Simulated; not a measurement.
# Calculated records

```cif
data_ta
_symmetry_space_group_name_H-M 'P 1'
_symmetry_Int_Tables_number 1
_cell_length_a 13.4400
_cell_length_b 13.4400
_cell_length_c 3.1938
_cell_angle_alpha 90.000
_cell_angle_beta 90.000
_cell_angle_gamma 90.000
_cell_volume 576.90
loop_
_atom_site_label
_atom_site_type_symbol
_atom_site_fract_x
_atom_site_fract_y
_atom_site_fract_z
_atom_site_occupancy
Ta1 Ta 0.27158 0.27158 0.00000 1
Ta2 Ta 0.25536 0.50000 0.00000 1
Ta3 Ta 0.27158 0.72842 0.00000 1
Ta4 Ta 0.50000 0.25536 0.00000 1
Ta5 Ta 0.50000 0.50000 0.00000 1
Ta6 Ta 0.50000 0.74464 0.00000 1
Ta7 Ta 0.72842 0.27158 0.00000 1
Ta8 Ta 0.74464 0.50000 0.00000 1
Ta9 Ta 0.72842 0.72842 0.00000 1
Ta10 Ta 0.37960 0.37960 0.50000 1
Ta11 Ta 0.37960 0.62040 0.50000 1
Ta12 Ta 0.62040 0.37960 0.50000 1
Ta13 Ta 0.62040 0.62040 0.50000 1
_calc_subject 'Ta wire along [100], 13 atoms a period: bands along the axis'
_calc_method 'DFT PBE, plane waves, PAW; relaxation of a wire's period; PAW set soft_1 (and 1 further level or step)'
_calc_program 'unnamed code'
_calc_settings_of_one_run 'cutoff 420 eV, 1×1×25 k-mesh, Fermi-Dirac occupations, smearing width 0.05 eV, PAW set soft 1'
_calc_cost '2 runs, 3.1 min in all on 4 threads of Arm Neoverse V1, shared host (the runs of this entry)'
_calc_notes 'Values taken over the cell’s volume include its vacuum. Spin-orbit coupling is left out. Spin-orbit coupling is left out, which matters for the bands of heavy atoms.'
_calc_cell_length_pbe '3.194 Å'
_calc_ballistic_conductance_by_band_crossings_a_lower_bound_pbe '13 G₀'
```

[Logs are printed without paths, hosts, clocks, repeated set-up lines and the standing remarks that a program may print on its own settings, such as how far it seeks lower states.]

[Hosts, paths, dates, database ids (printed as entryN), source tags and the programs' standing remarks are cut or masked in the printed files.]
